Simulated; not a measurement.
## Te2As (built on the sites of a database entry of BiO2): a soft mode frozen in

Wanted: the energy along a soft mode of Te2As (built on the sites of a database entry of BiO2) and the structure at the end.

Main program and level: unnamed code; DFT LDA, scalar-relativistic, plane waves, PAW.

This is a report of a sequence of runs, with most program output left out.

The structure was built from a prototype and need not be the compound's stable phase.

## Step 1: Set-up

Symmetry: Fm-3m, No. 225, cubic system. Conventional cell: a = 6.936 Å, b = 6.936 Å, c = 6.936 Å, α = 90.00°, β = 90.00°, γ = 90.00°. As has 8 Te at 3.00 Å nearest. Nearest to Te lie 4 As at 3.00 Å. Farther neighbours and most contacts between anions are not listed.

As a file:

```cif
data_structure
_symmetry_space_group_name_H-M 'Fm-3m'
_symmetry_Int_Tables_number 225
_cell_length_a 6.9365
_cell_length_b 6.9365
_cell_length_c 6.9365
_cell_angle_alpha 90.000
_cell_angle_beta 90.000
_cell_angle_gamma 90.000
_cell_volume 333.74
loop_
_atom_site_label
_atom_site_type_symbol
_atom_site_symmetry_multiplicity
_atom_site_Wyckoff_symbol
_atom_site_fract_x
_atom_site_fract_y
_atom_site_fract_z
_atom_site_occupancy
As1 As 4 a 0.00000 0.00000 0.00000 1
Te1 Te 8 c 0.25000 0.25000 0.75000 1
```

## Step 2: Response at finite wavevector

The cell comes from relaxations at this level that are not shown. Stability and thermal properties need the whole zone. Linear response on a 2×2×2 q mesh gives force constants as far as a supercell of that size would.

input.yaml

```yaml
crystal:
  lattice:
    - [0.0, 3.4682328996, 3.4682328996]
    - [3.4682328996, 0.0, 3.4682328996]
    - [3.4682328996, 3.4682328996, 0.0]
  atoms:
    - { symbol: As, position: [0.0, 0.0, 0.0] }
    - { symbol: Te, position: [0.75, 0.75, 0.75] }
    - { symbol: Te, position: [0.25, 0.25, 0.25] }
kpoints:
  mp_grid: { grid: [10, 10, 10] }
hamiltonian:
  xc: lda
scf:
  occupations: { method: methfessel_paxton, width: 0.15 }
output:
  eigenvalues: true
phonons:
  method: dfpt
  qmesh: [2, 2, 2]
  temperatures: { t_max: 1000, t_step: 50 }
  qpath:
    path:
      - [[0.0, 0.0, 0.0], [0.5, 0.0, 0.5], [0.625, 0.25, 0.625]]
      - [[0.375, 0.375, 0.75], [0.0, 0.0, 0.0], [0.5, 0.5, 0.5], [0.5, 0.25, 0.75], [0.5, 0.0, 0.5]]
    npoints: 10
```

On the command line:

```bash
dft run input.yaml --threads 8 --pin off --max-ram 14336MiB --backend cpu --events-out ev --progress --plain --runs-dir out
```

Wall time 52 s (8 threads of Arm Neoverse V1, shared host); peak memory 1.8 GiB.

Numbers from this step:

```
volume per atom                                         : 27.81 Å³
gap on the k-mesh                                       : 0 eV
sum-rule residual before enforcement                    : 4.79e-5 eV/Å²
lowest frequency on the path                            : -72.46 cm⁻¹
point group                                             : m-3m
highest frequency on the path or at a solved wavevector : 108.3 cm⁻¹
highest optical mode at the zone centre (no LO-TO term) : 84.47 cm⁻¹
lowest optical zone-centre mode                         : 50.11 cm⁻¹
lowest mode on the q mesh (acoustic modes at Γ apart)   : -72.46 cm⁻¹
```

Frequencies (cm⁻¹) solved at each irreducible wavevector; negative means imaginary. Frequencies by wavevector, by row:

| q in reciprocal lattice units | star | mode 1 | mode 2 | mode 3 | mode 4 | mode 5 | mode 6 | mode 7 | mode 8 | mode 9 |
| --- | --- | --- | --- | --- | --- | --- | --- | --- | --- | --- |
| 0 0 0 | 1 | 0 | 0 | 0 | 50.1 | 50.1 | 50.1 | 84.5 | 84.5 | 84.5 |
| 0 0 -0.5 | 4 | -51.2 | -38.3 | -38.3 | 25.7 | 25.7 | 49.3 | 49.3 | 75 | 92 |
| 0 -0.5 -0.5 | 3 | -72.5 | -61.2 | -61.2 | 43.5 | 43.5 | 62.9 | 87 | 87 | 108.3 |

Interpolated from a 2×2×2 q mesh. The phonon branches at the labelled points (cm⁻¹):

| point | branch 1 | branch 2 | branch 3 | branch 4 | branch 5 | branch 6 | branch 7 | branch 8 | branch 9 |
| --- | --- | --- | --- | --- | --- | --- | --- | --- | --- |
| Γ | 0 | 0 | 0 | 50 | 50 | 50 | 84 | 84 | 84 |
| halfway | -36 | -36 | 22 | 29 | 29 | 53 | 76 | 84 | 84 |
| X | -72 | -61 | -61 | 44 | 44 | 63 | 87 | 87 | 108 |
| halfway | -70 | -60 | -59 | 37 | 39 | 62 | 85 | 88 | 106 |
| U | -62 | -55 | -53 | 16 | 27 | 61 | 78 | 88 | 101 |
| jump to K | -62 | -55 | -53 | 16 | 27 | 61 | 78 | 88 | 101 |
| halfway | -37 | -20 | 12 | 13 | 47 | 48 | 67 | 71 | 87 |
| Γ | 0 | 0 | 0 | 50 | 50 | 50 | 84 | 84 | 84 |
| halfway | 2 | 6 | 6 | 33 | 33 | 57 | 67 | 67 | 86 |
| L | -51 | -38 | -38 | 26 | 26 | 49 | 49 | 75 | 92 |
| halfway | -53 | -48 | -36 | -28 | -9 | 63 | 64 | 85 | 94 |
| W | -61 | -47 | -46 | -27 | -27 | 71 | 71 | 94 | 98 |
| halfway | -66 | -61 | -54 | 25 | 36 | 63 | 82 | 89 | 104 |
| X | -72 | -61 | -61 | 44 | 44 | 63 | 87 | 87 | 108 |

Symmetry leaves 3 wavevectors to solve. The lowest mode among them, the acoustic zeros apart, lies at q = (0, -0.5, -0.5) and is imaginary, 72.5i cm⁻¹, so the energy falls along it.

## Step 3: The mode frozen in, largest atomic shift 0 Å

The mode followed lies at q = (0, -0.5, -0.5) with frequency 72.5i cm⁻¹, the softest among the wavevectors solved. At small amplitude the distorted cell has space group no. 137 by a symmetry search on the positions. The undistorted cell that holds it gives the zero of energy on the same k mesh.

System of this step: Te2As (built on the sites of a database entry of BiO2). The structure is cubic, space group Fm-3m (No. 225). The conventional cell has a = 6.936 Å, b = 6.936 Å, c = 6.936 Å, α = 90.00°, β = 90.00°, γ = 90.00°. As has 8 Te at 3.00 Å nearest. Nearest to Te lie 4 As at 3.00 Å. Farther neighbours and most contacts between anions are not listed.

input.yaml

```yaml
crystal:
  lattice:
    - [0.0, -3.4682328996, -3.4682328996]
    - [0.0, 3.4682328996, -3.4682328996]
    - [6.9364657992, 0.0, 0.0]
  atoms:
    - { symbol: As, position: [0.5, 0.5, 0.5] }
    - { symbol: As, position: [0.0, 0.0, 0.0] }
    - { symbol: Te, position: [0.0, 0.5, 0.25] }
    - { symbol: Te, position: [0.5, 0.0, 0.75] }
    - { symbol: Te, position: [0.0, 0.5, 0.75] }
    - { symbol: Te, position: [0.5, 0.0, 0.25] }
kpoints:
  mp_grid: { grid: [6, 6, 4] }
hamiltonian:
  xc: lda
scf:
  occupations: { method: methfessel_paxton, width: 0.15 }
output:
  forces: true
  stress: true
  eigenvalues: true
```

Elapsed: 2.2 s, on 8 threads; peak memory 0.72 GiB; 15 s of CPU time.

Numbers from this step:

* pressure: -0.1157 GPa
* energy from the undistorted cell: 0 meV/atom

The run ends at a pressure of -0.12 GPa.

## Step 4: The mode frozen in, largest atomic shift 0.45 Å

The atoms are moved along the unstable eigenvector, the largest shift by 0.45 Å, with the cell fixed.

input.yaml, the sections that differ from step 3:

```yaml
crystal:
  lattice:
    - [0.0, -3.4682328996, -3.4682328996]
    - [0.0, 3.4682328996, -3.4682328996]
    - [6.9364657992, 0.0, 0.0]
  atoms:
    - { symbol: As, position: [0.5, 0.5, 0.5] }
    - { symbol: As, position: [0.0, 0.0, 0.0] }
    - { symbol: Te, position: [0.0, 0.5, 0.185125464] }
    - { symbol: Te, position: [0.5, 0.0, 0.814874536] }
    - { symbol: Te, position: [0.0, 0.5, 0.685125464] }
    - { symbol: Te, position: [0.5, 0.0, 0.314874536] }
# kpoints, hamiltonian, scf, output: as in step 3
```

The job ended after 2.8 s (8 threads; peak memory 0.7 GiB; 19 s of CPU time).

Numbers from this step:

| Quantity | Value |
| --- | --- |
| pressure | 0.5637 GPa |
| energy from the undistorted cell | -41.70 meV/atom |

The energy, extrapolated to zero smearing, is -41.70 meV/atom against the undistorted cell.

The run ends at a pressure of 0.56 GPa, with forces up to 0.048 eV/Å.

## Step 5: Energy along the mode, all amplitudes (two of the runs are shown above)

An imaginary frequency means negative curvature, so the energy should fall and then rise again as anharmonic terms take over.

Numbers from this step:

```yaml
depth_at_the_lowest_point_sampled: 41.70 meV/atom
largest_atomic_shift_at_that_point: 0.45 Å
```

The energy from the parent by largest atomic shift:

| largest atomic shift (Å) | energy from the parent (meV/atom) |
| --- | --- |
| 0.000 | 0 |
| 0.040 | -1.44 |
| 0.080 | -4.30 |
| 0.140 | -9.83 |
| 0.220 | -21.0 |
| 0.320 | -34.9 |
| 0.450 | -41.7 |
| 0.600 | -18 |

Displacement at unit largest shift by atom:

| atom | x (Å) | y (Å) | z (Å) | size |
| --- | --- | --- | --- | --- |
| As1 | 0.00 | 0.00 | 0.00 | 0.00 |
| As2 | 0.00 | 0.00 | 0.00 | 0.00 |
| Te3 | -1.00 | 0.00 | 0.00 | 1.00 |
| Te4 | 1.00 | 0.00 | 0.00 | 1.00 |
| Te5 | -1.00 | 0.00 | 0.00 | 1.00 |
| Te6 | 1.00 | 0.00 | 0.00 | 1.00 |

The lowest of the steps tried is at 0.45 Å, 41.7 meV/atom below the parent; the bottom of the well need not coincide with a step.

## Step 6: Relaxation from the frozen mode

Starting from the lowest point found, all atoms and the cell are let go, so that strain and other modes of the same symmetry can join in.

Edit input.yaml of step 4 so:

```diff
@@ -22 +22,6 @@
   eigenvalues: true
+relax:
+  adjacent_minimum: "off"
+  f_tol: 0.002
+  max_steps: 120
+  cell: { stress_tol: 0.03 }
```

It took 99 s on 8 threads; peak memory 0.81 GiB.

Relaxation path (22 of 39):

| step | energy less that of the first step (eV) | largest force component (eV/Å) | pressure (GPa) | volume (Å³) |
| --- | --- | --- | --- | --- |
| 1 | 0.0000 | 0.0481 | 0.56 | 166.87 |
| 3 | -0.0289 | 0.1722 | -1.67 | 173.94 |
| 5 | -0.1001 | 0.1043 | -0.08 | 170.12 |
| 6 | -0.1620 | 0.0221 | 0.77 | 170.21 |
| 8 | -0.2020 | 0.0099 | -0.17 | 175.00 |
| 10 | -0.2028 | 0.0008 | 0.00 | 174.45 |
| 12 | -0.2668 | 0.0327 | 0.40 | 176.18 |
| 14 | -0.3105 | 0.0348 | -0.02 | 180.06 |
| 15 | -0.3131 | 0.0203 | -0.12 | 180.51 |
| 17 | -0.3152 | 0.0080 | -0.02 | 180.05 |
| 19* | -0.3208 | 0.0003 | 0.06 | 180.03 |
| 21 | -0.3237 | 0.0022 | 0.01 | 180.78 |
| 23 | -0.3384 | 0.0065 | -0.13 | 181.06 |
| 25 | -0.4252 | 0.0731 | -0.04 | 177.76 |
| 26 | -0.4682 | 0.0513 | -0.15 | 176.57 |
| 28 | -0.4848 | 0.0296 | -0.02 | 174.26 |
| 30 | -0.4851 | 0.0007 | -0.01 | 174.59 |
| 32 | -0.5330 | 0.0397 | -0.13 | 175.52 |
| 34 | -0.5680 | 0.0275 | 0.24 | 173.08 |
| 35 | -0.5556 | 0.0248 | 0.19 | 171.85 |
| 37 | -0.5704 | 0.0109 | -0.03 | 173.52 |
| 39* | -0.5706 | 0.0003 | 0.00 | 173.29 |

Relaxation steps marked * repeat the geometry before them on a plane-wave basis chosen anew for their cell, so energy and pressure can jump there. Other such steps can lie between the rows shown. Relaxation steps 17, 29, 35, 37 were tried and not accepted.

Forces are held to the 16 operations that the run works with; a distortion that breaks them can't arise in this run.

| cell as run | before | after | change |
| --- | --- | --- | --- |
| a (Å) | 4.905 | 3.766 | -23.2 % |
| b (Å) | 4.905 | 3.766 | -23.2 % |
| c (Å) | 6.936 | 12.220 | +76.2 % |
| volume (Å³/atom) | 27.81 | 28.88 | +3.8 % |

The atoms that moved most (Å, as changes of fractional coordinates times the final cell):

| atom | dx | dy | dz | length |
| --- | --- | --- | --- | --- |
| Te6 | 0.304 | 0.000 | 0.000 | 0.304 |
| Te4 | 0.304 | 0.000 | 0.000 | 0.304 |
| Te3 | -0.304 | 0.000 | 0.000 | 0.304 |
| Te5 | -0.304 | 0.000 | 0.000 | 0.304 |

The relaxed structure:

```xyz
6
Lattice="0.0000 -2.6628 -2.6628 0.0000 2.6628 -2.6628 12.2202 0.0000 0.0000" Properties=species:S:1:pos:R:3 pbc="T T T"
As    6.1101    0.0000   -2.6628
As    0.0000    0.0000    0.0000
Te    1.9578    1.3314   -1.3314
Te   10.2624   -1.3314   -1.3314
Te    8.0679    1.3314   -1.3314
Te    4.1523   -1.3314   -1.3314
```

Numbers from this step:

* pressure: -5.66e-4 GPa
* volume per atom: 28.88 Å³

The distorted start has space group P4_2/nmc; the relaxation ends in P4_2/nmc.

## Step 7: The new phase in its own primitive cell

The relaxed structure is symmetrised, reduced to its primitive cell and relaxed tightly, as its phonons need.

input.yaml

```yaml
crystal:
  lattice:
    - [3.7657465406, 0.0, 0.0]
    - [0.0, 3.7657465406, 0.0]
    - [0.0, 0.0, 12.2202017916]
  atoms:
    - { symbol: As, position: [0.5, 0.5, 0.5] }
    - { symbol: As, position: [0.0, 0.0, 0.0] }
    - { symbol: Te, position: [0.0, 0.5, 0.1602110312] }
    - { symbol: Te, position: [0.5, 0.0, 0.8397889688] }
    - { symbol: Te, position: [0.0, 0.5, 0.6602110312] }
    - { symbol: Te, position: [0.5, 0.0, 0.3397889688] }
kpoints:
  mp_grid: { grid: [8, 8, 4] }
hamiltonian:
  xc: lda
scf:
  occupations: { method: methfessel_paxton, width: 0.15 }
output:
  forces: true
  stress: true
  eigenvalues: true
relax:
  adjacent_minimum: "off"
  f_tol: 0.001
  max_steps: 60
  cell: { stress_tol: 0.01 }
```

Run time: 24 s. Hardware: 8 threads; peak memory 0.85 GiB.

Step by step:

| step | energy less that of the first step (eV) | largest force component (eV/Å) | pressure (GPa) | volume (Å³) |
| --- | --- | --- | --- | --- |
| 1 | 0.0000 | 0.0270 | -0.02 | 173.29 |
| 2 | -0.0001 | 0.0269 | 0.11 | 172.15 |
| 3 | -0.0005 | 0.0022 | -0.02 | 172.89 |
| 4 | -0.0005 | 0.0005 | 0.01 | 172.82 |
| 5* | -0.0004 | 0.0005 | 0.01 | 172.82 |
| 6 | -0.0004 | 0.0000 | 0.00 | 172.84 |
| 7* | -0.0004 | 0.0000 | 0.00 | 172.84 |

Relaxation steps marked * repeat the geometry before them on a plane-wave basis chosen anew for their cell, so energy and pressure can jump there. Relaxation step 2 was tried and not accepted.

Forces are held to the 16 operations that the run works with; a distortion that breaks them can't arise in this run.

| conventional cell, symmetrised | before | after | change |
| --- | --- | --- | --- |
| a (Å) | 3.766 | 3.759 | -0.2 % |
| b (Å) | 3.766 | 3.759 | -0.2 % |
| c (Å) | 12.220 | 12.229 | +0.1 % |
| volume (Å³/atom) | 28.88 | 28.81 | -0.3 % |

Final coordinates:

```cif
data_structure
_symmetry_space_group_name_H-M 'P 1'
_symmetry_Int_Tables_number 1
_cell_length_a 3.7594
_cell_length_b 3.7594
_cell_length_c 12.2291
_cell_angle_alpha 90.000
_cell_angle_beta 90.000
_cell_angle_gamma 90.000
_cell_volume 172.84
loop_
_atom_site_label
_atom_site_type_symbol
_atom_site_fract_x
_atom_site_fract_y
_atom_site_fract_z
_atom_site_occupancy
As1 As 0.50000 0.50000 0.50000 1
As2 As 0.00000 0.00000 0.00000 1
Te3 Te 0.00000 0.50000 0.16055 1
Te4 Te 0.50000 0.00000 0.83945 1
Te5 Te 0.00000 0.50000 0.66055 1
Te6 Te 0.50000 0.00000 0.33945 1
```

This step gave:

| Property | Result |
| --- | --- |
| pressure | 7.32e-5 GPa |
| volume per atom | 28.81 Å³ |

The largest force component left is 0.014 meV/Å and the pressure is 0.000 GPa, within the tolerances set. The cell now holds 28.81 Å³/atom.

## Step 8: Modes of the new phase, k-mesh 8×8×4

A relaxed structure may still be a saddle point, so its zone-centre modes are computed. No field response is asked, since the mesh shows no gap.

input.yaml

```yaml
crystal:
  lattice:
    - [3.7593974851, 0.0, 0.0]
    - [0.0, 3.7593974851, 0.0]
    - [0.0, 0.0, 12.2291465901]
  atoms:
    - { symbol: As, position: [0.5, 0.5, 0.5] }
    - { symbol: As, position: [0.0, 0.0, 0.0] }
    - { symbol: Te, position: [0.0, 0.5, 0.1605458005] }
    - { symbol: Te, position: [0.5, 0.0, 0.8394541995] }
    - { symbol: Te, position: [0.0, 0.5, 0.6605458005] }
    - { symbol: Te, position: [0.5, 0.0, 0.3394541995] }
kpoints:
  mp_grid: { grid: [8, 8, 4] }
hamiltonian:
  xc: lda
scf:
  occupations: { method: methfessel_paxton, width: 0.15 }
output:
  eigenvalues: true
phonons:
  method: dfpt
```

It took 72 s on 8 threads; peak memory 2.6 GiB.

Numbers from this step:

- sum-rule residual before enforcement: 1.03e-4 eV/Å²
- point group: 4/mmm
- highest optical mode at the zone centre (no LO-TO term): 197.1 cm⁻¹
- lowest optical zone-centre mode: -20.83 cm⁻¹

Patterns of degenerate modes are one choice out of their space. Modes at Γ, with each element's share of the kinetic energy (negative means imaginary):

| mode | frequency (cm⁻¹) | symmetry | As % | Te % |
| --- | --- | --- | --- | --- |
| 1 | -20.8 | Eu | 7 | 93 |
| 2 | -20.8 | Eu | 7 | 93 |
| 3 | 0.0 | acoustic | 23 | 77 |
| 4 | 0.0 | acoustic | 23 | 77 |
| 5 | 0.0 | acoustic | 23 | 77 |
| 6 | 21.0 | Eg | 0 | 100 |
| 7 | 21.0 | Eg | 0 | 100 |
| 8 | 41.3 | Eg | 28 | 72 |
| 9 | 41.3 | Eg | 28 | 72 |
| 10 | 63.6 | B1g | 11 | 89 |
| 11 | 116.5 | B2u | 0 | 100 |
| 12 | 122.5 | A1g | 0 | 100 |
| 13 | 151.1 | Eg | 72 | 28 |
| 14 | 151.1 | Eg | 72 | 28 |
| 15 | 156.2 | Eu | 70 | 30 |
| 16 | 156.2 | Eu | 70 | 30 |
| 17 | 177.0 | B1g | 89 | 11 |
| 18 | 197.1 | A2u | 77 | 23 |

Displacements in mode 2 (-20.8 cm⁻¹), the largest set to 1:
```
As1 -0.11 -0.46  0.00
As2 -0.11 -0.46  0.00
Te3  0.24 -0.73  0.00
Te4 -0.17  1.00  0.00
Te5 -0.17  1.00  0.00
Te6  0.24 -0.73  0.00
```

Displacements in mode 15 (156.2 cm⁻¹), the largest set to 1:
```
As1  0.02  1.00  0.00
As2  0.02  1.00  0.00
Te3  0.00 -0.50  0.00
Te4 -0.01 -0.09  0.00
Te5 -0.01 -0.09  0.00
Te6  0.00 -0.50  0.00
```

Before it was imposed, the acoustic sum rule was missed by 1.0e-4 eV/Å². Small misses are needed for a sound result but don't prove that mesh and cutoff are converged. The lowest optical mode is imaginary, 20.8i cm⁻¹, so the energy falls along it.

## Step 9: Results

- unstable mode of the parent: q = (0, -0.5, -0.5), 72i cm⁻¹
- depth at the lowest point sampled: 41.7 meV/atom
- largest atomic shift at that point: 0.45 Å
- space group reached (within 0.01 Å): P4_2/nmc
- energy gained over the parent (first relaxation, on the mesh of the frozen mode): 137 meV/atom
- volume per atom, phase reached: 28.8 Å³
- lowest optical zone-centre mode, phase reached: -20.8 cm⁻¹
- highest optical mode at the zone centre (no LO-TO term), phase reached: 197 cm⁻¹

In words: Along this mode the structure falls into P4_2/nmc, 137 meV/atom below the parent. At the parent's cell the well is 41.70 meV/atom deep on the steps tried, with its lowest point at a shift of 0.45 Å. Relaxing atoms and cell changes the gain by +95.45 meV/atom against the lowest step (energies at zero smearing). Most of the total comes from this relaxation. The new phase still has an imaginary mode at the zone centre of its cell, so it is a saddle point on the way to a lower structure. Of the 4 patterns followed to their end from this parent, this one ends 0.713 meV/atom above the lowest, Pmmn. Another end point lies within 1 meV/atom; how such a difference moves with mesh and cutoff was not tested. Each path keeps the symmetry of its pattern, so a lower phase may lie along a pattern not tried. With no gap, or one that is small against the smearing, the frequencies hang on the k mesh and the smearing, most of all near Kohn anomalies. The phonon runs are without spin polarisation, although the cell has an odd electron count. Spin-orbit coupling is left out, which can matter for the heavy elements here. A phonon run warned that its eigensolver left some bands unconverged in a pass. The starting cell was built on a prototype and not taken from a measurement, so the phase need not exist.

[Logs are printed without paths, hosts, clocks, repeated set-up lines and the standing remarks that a program may print on its own settings, such as how far it seeks lower states.]

[Hosts, paths, dates, database ids (printed as entryN), source tags and the programs' standing remarks are cut or masked in the printed files.]
